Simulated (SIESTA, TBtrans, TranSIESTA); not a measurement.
**Green-function transport: 7 atomic layers of ZnS(001), S-terminated, between Pt(100) leads (relaxed at zero bias, lead layers held)**

Aim: how much does the transmission of 7 atomic layers of ZnS(001), S-terminated, between Pt(100) leads (relaxed at zero bias, lead layers held) hang on the level of theory, and what does each level cost? The current runs along the third cell vector; the first and last atoms are layers of the leads.

Main program and level: SIESTA 5.4.2, TranSIESTA 5.4.2 and TBtrans 5.4.2; PBE, numerical atomic orbitals (DZP), PseudoDojo norm-conserving files converted to PSML; other levels are named step by step, in the first sound run; inputs show where later runs differ.

This is a report of a sequence of runs, with most program output left out.

**1. Set-up**

The cell holds 33 atoms: 26 Pt, 4 S and 3 Zn. Cell: a = 3.970 Å, b = 3.970 Å, c = 34.780 Å, α = 90.0°, β = 90.0°, γ = 90.0°. Regions: left electrode layer, 8 atoms (8 Pt); scattering region, 17 atoms (10 Pt, 4 S and 3 Zn); right electrode layer, 8 atoms (8 Pt). The structure's axis is c.

**2. Relaxing the channel**

Contact distances set the coupling to the leads, so they are relaxed before any transport step; the lead layers are held so that they stay copies of the electrode cell.

Contents of RELAX.fdf:

```
SystemLabel RELAX
NumberOfAtoms 33
NumberOfSpecies 3
%block ChemicalSpeciesLabel
  1 78 Pt
  2 16 S
  3 30 Zn
%endblock ChemicalSpeciesLabel
LatticeConstant 1.0 Ang
%block LatticeVectors
  3.970000 0.000000 0.000000
  0.000000 3.970000 0.000000
  0.000000 0.000000 34.779599
%endblock LatticeVectors
AtomicCoordinatesFormat Ang
%block AtomicCoordinatesAndAtomicSpecies
  0.000000 0.000000 0.992500 1
  1.985000 1.985000 0.992500 1
  1.985000 0.000000 2.977500 1
  0.000000 1.985000 2.977500 1
  0.000000 0.000000 4.962500 1
  1.985000 1.985000 4.962500 1
  1.985000 0.000000 6.947500 1
  0.000000 1.985000 6.947500 1
  0.000000 0.000000 8.932500 1
  1.985000 1.985000 8.932500 1
  1.985000 0.000000 10.917500 1
  0.000000 1.985000 10.917500 1
  0.000000 0.000000 12.420788 2
  1.985000 0.000000 13.746292 3
  1.985000 1.985000 15.071796 2
  0.000000 1.985000 16.397299 3
  0.000000 0.000000 17.722803 2
  1.985000 0.000000 19.048307 3
  1.985000 1.985000 20.373810 2
  1.985000 0.000000 21.877099 1
  0.000000 1.985000 21.877099 1
  0.000000 0.000000 23.862099 1
  1.985000 1.985000 23.862099 1
  1.985000 0.000000 25.847099 1
  0.000000 1.985000 25.847099 1
  0.000000 0.000000 27.832099 1
  1.985000 1.985000 27.832099 1
  1.985000 0.000000 29.817099 1
  0.000000 1.985000 29.817099 1
  0.000000 0.000000 31.802099 1
  1.985000 1.985000 31.802099 1
  1.985000 0.000000 33.787099 1
  0.000000 1.985000 33.787099 1
%endblock AtomicCoordinatesAndAtomicSpecies
XC.Functional GGA
XC.Authors PBE
PAO.BasisSize DZP
PAO.EnergyShift 0.01 Ry
PAO.SplitNorm 0.15
Mesh.Cutoff 250 Ry
ElectronicTemperature 800 K
Spin non-polarized
MaxSCFIterations 70
SCF.MustConverge true
SCF.DM.Tolerance 0.001
SCF.H.Tolerance 0.01 eV
SCF.Mixer.Method Pulay
SCF.Mixer.Weight 0.05
SCF.Mixer.History 10
WriteMullikenPop 1
%block kgrid.MonkhorstPack
  5 0 0 0.0
  0 5 0 0.0
  0 0 1 0.0
%endblock kgrid.MonkhorstPack
Diag.ParallelOverK true
MD.TypeOfRun Broyden
MD.Steps 16
MD.MaxForceTol 0.08 eV/Ang
MD.MaxDispl 0.15 Ang
Geometry.Must.Converge false
WriteForces true
WriteMDXmol true
%block Geometry.Constraints
  atom [1 -- 8]
  atom [26 -- 33]
%endblock Geometry.Constraints
```

On the command line:

```console
OMP_NUM_THREADS=1 mpirun -n 4 siesta RELAX.fdf > relax.out
```

Wall time 13 min (4 MPI ranks of Arm Neoverse V1, shared host); peak memory 1.2 GiB.

The steps of the relaxation:

```
step  energy less that of the first step (eV)
   1                                   0.0000
   2                                  -0.0592
   3                                  -0.1645
   4                                  -0.1956
   5                                  -0.2155
   6                                  -0.2236
   7                                  -0.2342
```

The atoms that moved most (Å):

```
atom     dx     dy      dz  length
Pt12  0.000  0.000   0.163   0.163
Pt21  0.000  0.000  -0.158   0.158
Pt20  0.000  0.000   0.106   0.106
Pt11  0.000  0.000  -0.094   0.094
Pt22  0.000  0.000   0.072   0.072
 S13  0.000  0.000   0.068   0.068
 S19  0.000  0.000  -0.062   0.062
Pt10  0.000  0.000  -0.056   0.056
```

The relaxed structure:

```xyz
33
Lattice="3.9700 0.0000 0.0000 0.0000 3.9700 0.0000 0.0000 0.0000 34.7796" Properties=species:S:1:pos:R:3 pbc="T T T"
Pt    0.0000    0.0000    0.9925
Pt    1.9850    1.9850    0.9925
Pt    1.9850    0.0000    2.9775
Pt    0.0000    1.9850    2.9775
Pt    0.0000    0.0000    4.9625
Pt    1.9850    1.9850    4.9625
Pt    1.9850    0.0000    6.9475
Pt    0.0000    1.9850    6.9475
Pt    0.0000    0.0000    8.9590
Pt    1.9850    1.9850    8.8769
Pt    1.9850    0.0000   10.8232
Pt    0.0000    1.9850   11.0801
S     0.0000    0.0000   12.4883
Zn    1.9850    0.0000   13.7878
S     1.9850    1.9850   15.0900
Zn    0.0000    1.9850   16.3973
S     0.0000    0.0000   17.7049
Zn    1.9850    0.0000   19.0121
S     1.9850    1.9850   20.3122
Pt    1.9850    0.0000   21.9832
Pt    0.0000    1.9850   21.7195
Pt    0.0000    0.0000   23.9341
Pt    1.9850    1.9850   23.8493
Pt    1.9850    0.0000   25.8509
Pt    0.0000    1.9850   25.8748
Pt    0.0000    0.0000   27.8321
Pt    1.9850    1.9850   27.8321
Pt    1.9850    0.0000   29.8171
Pt    0.0000    1.9850   29.8171
Pt    0.0000    0.0000   31.8021
Pt    1.9850    1.9850   31.8021
Pt    1.9850    0.0000   33.7871
Pt    0.0000    1.9850   33.7871
```

Numbers from this step:

```
free energy                            : -110625.5787 eV
Fermi energy                           : -2.010 eV
orbitals                               : 603
largest force component on a free atom : 0.06321 eV/Å
geometry steps                         : 8
```

The path lists 7 of the run's 8 geometries; the energy of the last one is missing from the table. From the first geometry to the last the energy changes by -0.235 eV.

**3. One principal layer of the lead**

This step: PBE, numerical atomic orbitals (DZP), PseudoDojo norm-conserving files converted to PSML; periodic bulk run (SIESTA 5.4.2).

System of this step: principal layer of the lead. Symmetry: Fm-3m, No. 225, cubic system. Conventional cell: a = 3.970 Å, b = 3.970 Å, c = 3.970 Å, α = 90.00°, β = 90.00°, γ = 90.00°. Nearest to Pt lie 12 Pt at 2.81 Å.

The half-infinite leads enter through self-energies, which come from the Hamiltonian of one bulk principal layer. This run also gives the lead's Fermi level, to which the junction is matched.

Contents of ELEC.fdf:

```
SystemLabel ELEC
NumberOfAtoms 8
NumberOfSpecies 3
%block ChemicalSpeciesLabel
  1 78 Pt
  2 16 S
  3 30 Zn
%endblock ChemicalSpeciesLabel
LatticeConstant 1.0 Ang
%block LatticeVectors
  3.970000 0.000000 0.000000
  0.000000 3.970000 0.000000
  0.000000 0.000000 7.940000
%endblock LatticeVectors
AtomicCoordinatesFormat Ang
%block AtomicCoordinatesAndAtomicSpecies
  0.000000 0.000000 0.992500 1
  1.985000 1.985000 0.992500 1
  1.985000 0.000000 2.977500 1
  0.000000 1.985000 2.977500 1
  0.000000 0.000000 4.962500 1
  1.985000 1.985000 4.962500 1
  1.985000 0.000000 6.947500 1
  0.000000 1.985000 6.947500 1
%endblock AtomicCoordinatesAndAtomicSpecies
XC.Functional GGA
XC.Authors PBE
PAO.BasisSize DZP
PAO.EnergyShift 0.01 Ry
PAO.SplitNorm 0.15
Mesh.Cutoff 300 Ry
ElectronicTemperature 300 K
Spin non-polarized
MaxSCFIterations 200
SCF.MustConverge true
SCF.DM.Tolerance 0.0001
SCF.H.Tolerance 0.001 eV
SCF.Mixer.Method Pulay
SCF.Mixer.Weight 0.05
SCF.Mixer.History 10
WriteMullikenPop 1
%block kgrid.MonkhorstPack
  8 0 0 0.0
  0 8 0 0.0
  0 0 12 0.0
%endblock kgrid.MonkhorstPack
Diag.ParallelOverK true
TS.HS.Save true
TS.DE.Save true
```

On the command line:

```console
OMP_NUM_THREADS=1 mpirun -n 4 siesta ELEC.fdf > dzp.lead.out
```

It took 27 s on 4 MPI ranks; peak memory 0.83 GiB.

Numbers from this step:

```
free energy                                    : -28419.9113 eV
Fermi energy                                   : -2.060 eV
orbitals                                       : 152
largest coupling past the next principal layer : 0 eV
```

SIESTA lists orbital radii in bohr. The longest on the lead's atoms, 6.39 bohr, is 3.38 Å, so two such orbitals overlap up to 6.77 Å; the nearest atoms of layers two apart are 10.12 Å apart. The projectors of the pseudopotentials let the Hamiltonian reach a little farther than the overlap.

A principal layer may touch only the next one. The stored Hamiltonian has no element past the next layer.

**4. Self-consistent junction, 0 V**

This step: PBE, numerical atomic orbitals (DZP), PseudoDojo norm-conserving files converted to PSML; open system by non-equilibrium Green functions (TranSIESTA 5.4.2).

System of this step: 7 atomic layers of ZnS(001), S-terminated, between Pt(100) leads as built, then relaxed. The cell holds 33 atoms: 26 Pt, 4 S and 3 Zn. Cell: a = 3.970 Å, b = 3.970 Å, c = 34.780 Å, α = 90.0°, β = 90.0°, γ = 90.0°. Regions: left electrode layer, 8 atoms (8 Pt); scattering region, 17 atoms (10 Pt, 4 S and 3 Zn); right electrode layer, 8 atoms (8 Pt). The structure's axis is c.

The scattering region is made self-consistent with the leads attached; the density comes from a contour in the complex plane, and the charge is free to flow in or out.

Contents of DEV.fdf:

```
SystemLabel DEV
NumberOfAtoms 33
NumberOfSpecies 3
%block ChemicalSpeciesLabel
  1 78 Pt
  2 16 S
  3 30 Zn
%endblock ChemicalSpeciesLabel
LatticeConstant 1.0 Ang
%block LatticeVectors
  3.970000 0.000000 0.000000
  0.000000 3.970000 0.000000
  0.000000 0.000000 34.779599
%endblock LatticeVectors
AtomicCoordinatesFormat Ang
%block AtomicCoordinatesAndAtomicSpecies
  0.000000 0.000000 0.992500 1
  1.985000 1.985000 0.992500 1
  1.985000 0.000000 2.977500 1
  0.000000 1.985000 2.977500 1
  0.000000 0.000000 4.962500 1
  1.985000 1.985000 4.962500 1
  1.985000 0.000000 6.947500 1
  0.000000 1.985000 6.947500 1
  0.000000 0.000000 8.958970 1
  1.985000 1.985000 8.876863 1
  1.985000 -0.000000 10.823187 1
  0.000000 1.985000 11.080063 1
  0.000000 0.000000 12.488343 2
  1.985000 0.000000 13.787799 3
  1.985000 1.985000 15.089979 2
  0.000000 1.985000 16.397252 3
  0.000000 0.000000 17.704935 2
  1.985000 -0.000000 19.012084 3
  1.985000 1.985000 20.312174 2
  1.985000 -0.000000 21.983158 1
  -0.000000 1.985000 21.719529 1
  -0.000000 -0.000000 23.934077 1
  1.985000 1.985000 23.849297 1
  1.985000 -0.000000 25.850881 1
  0.000000 1.985000 25.874756 1
  0.000000 0.000000 27.832099 1
  1.985000 1.985000 27.832099 1
  1.985000 0.000000 29.817099 1
  0.000000 1.985000 29.817099 1
  0.000000 0.000000 31.802099 1
  1.985000 1.985000 31.802099 1
  1.985000 0.000000 33.787099 1
  0.000000 1.985000 33.787099 1
%endblock AtomicCoordinatesAndAtomicSpecies
XC.Functional GGA
XC.Authors PBE
PAO.BasisSize DZP
PAO.EnergyShift 0.01 Ry
PAO.SplitNorm 0.15
Mesh.Cutoff 300 Ry
ElectronicTemperature 300 K
Spin non-polarized
MaxSCFIterations 200
SCF.MustConverge true
SCF.DM.Tolerance 0.002
SCF.H.Tolerance 0.03 eV
TS.SCF.DM.Tolerance 0.0001
TS.SCF.H.Tolerance 2.205e-04 Ry
SCF.Mixer.Method Pulay
SCF.Mixer.Weight 0.05
SCF.Mixer.History 10
WriteMullikenPop 1
%block kgrid.MonkhorstPack
  8 0 0 0.0
  0 8 0 0.0
  0 0 2 0.0
%endblock kgrid.MonkhorstPack
%block TS.Elecs
  Left
  Right
%endblock TS.Elecs
%block TS.Elec.Left
  HS ELEC.TSHS
  DM-init bulk
  chemical-potential Left
  semi-inf-direction -A3
  electrode-position 1
  bulk true
  Eta 0.0001 eV
  Out-of-core true
  tbt.Out-of-core false
%endblock TS.Elec.Left
%block TS.Elec.Right
  HS ELEC.TSHS
  DM-init bulk
  chemical-potential Right
  semi-inf-direction +A3
  electrode-position end -1
  bulk true
  Eta 0.0001 eV
  Out-of-core true
  tbt.Out-of-core false
%endblock TS.Elec.Right
%block TS.ChemPots
  Left
  Right
%endblock TS.ChemPots
%block TS.ChemPot.Left
  mu V/2
  contour.eq
    begin
      C-Left
      T-Left
    end
%endblock TS.ChemPot.Left
%block TS.Contour.C-Left
  part circle
  from -150.0 eV + V/2 to -10 kT + V/2
  points 40
  method g-legendre
%endblock TS.Contour.C-Left
%block TS.Contour.T-Left
  part tail
  from prev to inf
  points 10
  method g-fermi
%endblock TS.Contour.T-Left
%block TS.ChemPot.Right
  mu -V/2
  contour.eq
    begin
      C-Right
      T-Right
    end
%endblock TS.ChemPot.Right
%block TS.Contour.C-Right
  part circle
  from -150.0 eV - V/2 to -10 kT - V/2
  points 40
  method g-legendre
%endblock TS.Contour.C-Right
%block TS.Contour.T-Right
  part tail
  from prev to inf
  points 10
  method g-fermi
%endblock TS.Contour.T-Right
TS.Elecs.Neglect.Principal true
TS.Contours.Eq.Pole 2.5 eV
%block TS.Contours.nEq
  neq
%endblock TS.Contours.nEq
%block TS.Contour.nEq.neq
  part line
  from -|V|/2 - 5 kT to |V|/2 + 5 kT
  delta 0.02 eV
  method mid-rule
%endblock TS.Contour.nEq.neq
Diag.ParallelOverK true
SaveElectrostaticPotential true
DM.UseSaveDM true
SolutionMethod transiesta
TS.Voltage 0 eV
TS.SCF.dQ.Converge false
TS.Contours.nEq.Eta 0.005 eV
```

On the command line:

```console
OMP_NUM_THREADS=1 mpirun -n 4 siesta DEV.fdf > dzp.scf0.out
```

The job ended after 20 min (4 MPI ranks; peak memory 1.4 GiB).

Numbers from this step:

| Item | Value |
| --- | --- |
| orbitals | 603 |
| excess charge of the open region | 0.00808 e |

The open region is not held to a fixed charge; it ends 0.0081 electron over neutrality, which is small.

**5. Transmission at zero bias**

This step: PBE, numerical atomic orbitals (DZP), PseudoDojo norm-conserving files converted to PSML; open system by non-equilibrium Green functions (TBtrans 5.4.2).

T(E) comes from the Green function of the saved Hamiltonian with both leads attached, energy by energy.

Contents of TBT.fdf:

```
TS.Voltage 0 eV
%block TBT.k
  14 0 0 0.0
  0 14 0 0.0
  0 0 1 0.0
%endblock TBT.k
%block TBT.Contour.line
  from -0.62 eV to 0.62 eV
  delta 0.04 eV
  method mid-rule
%endblock TBT.Contour.line
TBT.T.Bulk true
TBT.DOS.Gf true
TBT.T.Eig 0
TBT.Elecs.Eta 0.0001 eV
%include DEV.fdf
```

On the command line:

```console
OMP_NUM_THREADS=1 mpirun -n 4 tbtrans TBT.fdf > dzp.tbt0.out
```

Wall time 5.8 min (4 MPI ranks); peak memory 0.21 GiB.

Numbers from this step:

| Item | Value |
| --- | --- |
| transmission at the Fermi level | 0.03471 |
| open channels of the lead | 4.118 |
| conductance | 0.03831 G₀ |
| conductance per area | 1.88e13 S/m² |

One spin. The transmission by energy, zero at the Fermi level:

energy (eV), transmission and a bar from the least value:
```
   -0.600     0.0149 
   -0.560     0.0152 
   -0.480     0.0165 #
   -0.440     0.0167 #
   -0.360     0.0177 ##
   -0.320     0.0255 ######
   -0.240     0.0336 ###########
   -0.200     0.0424 #################
   -0.160     0.0405 ################
   -0.120     0.0571 ##########################
   -0.080     0.0524 #######################
   -0.040     0.0358 #############
    0.000     0.0347 ############
    0.040     0.0349 ############
    0.080     0.0517 #######################
    0.120     0.0578 ##########################
    0.160     0.0531 #######################
    0.200     0.0365 #############
    0.240     0.0390 ###############
    0.320     0.0640 ##############################
    0.360     0.0443 ##################
    0.400     0.0534 ########################
    0.440     0.0253 ######
    0.480     0.0506 ######################
    0.560     0.0271 #######
    0.600     0.0263 #######
```

At the mean Fermi level; k in fractions of b1, b2. Transmission by k, the first 40 of 100 rows:

```
      k1       k2    weight         t
 -0.4286        0    0.0102  0.007023
 -0.3571        0    0.0102  0.009964
 -0.2857        0    0.0102   0.02388
 -0.2143        0    0.0102   0.08043
 -0.1429        0    0.0102     0.304
-0.07143        0    0.0102    0.1883
       0        0  0.005102    0.1668
     0.5        0  0.005102  0.006009
 -0.4286  0.07143    0.0102   0.01598
 -0.3571  0.07143    0.0102   0.01405
 -0.2857  0.07143    0.0102   0.01012
 -0.2143  0.07143    0.0102    0.1377
 -0.1429  0.07143    0.0102   0.01133
-0.07143  0.07143    0.0102   0.08947
       0  0.07143    0.0102    0.1927
 0.07143  0.07143    0.0102   0.08947
  0.1429  0.07143    0.0102   0.01133
  0.2143  0.07143    0.0102    0.1377
  0.2857  0.07143    0.0102   0.01012
  0.3571  0.07143    0.0102   0.01405
  0.4286  0.07143    0.0102   0.01598
     0.5  0.07143    0.0102   0.01537
 -0.4286   0.1429    0.0102  0.006639
 -0.3571   0.1429    0.0102  0.001999
 -0.2857   0.1429    0.0102  0.007723
 -0.2143   0.1429    0.0102   0.02494
 -0.1429   0.1429    0.0102    0.1828
-0.07143   0.1429    0.0102  0.002463
       0   0.1429    0.0102    0.2961
 0.07143   0.1429    0.0102  0.002463
  0.1429   0.1429    0.0102    0.1828
  0.2143   0.1429    0.0102   0.02494
  0.2857   0.1429    0.0102  0.007723
  0.3571   0.1429    0.0102  0.001999
  0.4286   0.1429    0.0102  0.006639
     0.5   0.1429    0.0102  0.009279
 -0.4286   0.2143    0.0102   0.04667
 -0.3571   0.2143    0.0102  0.003478
 -0.2857   0.2143    0.0102   0.01174
 -0.2143   0.2143    0.0102   0.01735
```

Mulliken DOS an atom, one spin over height of the atomic layer and energy from the Fermi level.

Ten even steps from '0' (0.01 states/eV) to '9' (3.96 states/eV), each cell a mean:
```
000000000000
000000000000
000000000000
110000000100
110000000002
110000000111
110000000111
110000000111
210000000112
210000000122
210000000122
210000000122
210000000356
210000000489
210000000123
210000000122
210000000122
210000000111
210000000111
210000000111
210000000111
210000000111
```
Columns: height of the atomic layer (Å) from 8.92 to 25.9 (not evenly spaced); rows upwards: energy from the Fermi level (eV) from -0.6 to 0.6.

One spin. The open channels of the lead by energy, zero at the Fermi level:

```
energy (eV)  open channels of the lead
     -0.600                       4.26
     -0.560                       4.46
     -0.520                       4.26
     -0.480                       4.26
     -0.440                       4.26
     -0.400                       4.26
     -0.360                       4.38
     -0.320                       4.53
     -0.280                       4.67
     -0.240                       4.79
     -0.200                       5.02
     -0.160                       4.99
     -0.120                       4.89
     -0.080                       4.75
     -0.040                       4.44
      0.000                       4.12
      0.040                       3.74
      0.080                       3.53
      0.120                       3.07
      0.160                       2.80
      0.200                       2.47
      0.240                       2.45
      0.280                       2.37
      0.320                       2.37
      0.360                       1.88
      0.400                       1.86
      0.440                       1.87
      0.480                       1.58
      0.520                       1.58
      0.560                       1.58
      0.600                       1.62
```

One spin; device region. The density of states, device by energy, zero at the Fermi level; read off at these points:

```
energy (eV)  density of states, device (states/eV)
     -0.600                                   7.32
     -0.560                                   7.06
     -0.480                                   7.49
     -0.440                                   7.42
     -0.360                                   7.80
     -0.320                                   8.41
     -0.240                                   9.69
     -0.200                                   10.7
     -0.160                                   10.5
     -0.120                                   36.4
     -0.080                                   9.98
     -0.040                                   9.20
      0.000                                   10.3
      0.040                                   8.50
      0.080                                   9.03
      0.160                                   7.61
      0.200                                   6.51
      0.240                                   6.30
      0.320                                   5.72
      0.360                                   5.86
      0.440                                   3.15
      0.480                                   3.43
      0.560                                   2.66
      0.600                                   2.21
```

The conductance is 0.0383 G0. That is a thermal mean; T at the Fermi level itself gives 0.0347 G0, and T(E) is not smooth near it. By hand: With G0 = 2e²/h = 77.48 µS, G = 0.0383 × 77.48 µS = 2.97 µS, a resistance of 337 kΩ a cell. Per area that is a resistance of 0.0531 Ω µm². The largest transmission lies at k = (-0.14, 0.00), 0.30.

(Part 1 of 2 ends here.)

[Logs are printed without paths, hosts, clocks, repeated set-up lines and the standing remarks that a program may print on its own settings, such as how far it seeks lower states.]

[Hosts, paths, dates, database ids (printed as entryN), source tags and the programs' standing remarks are cut or masked in the printed files.]
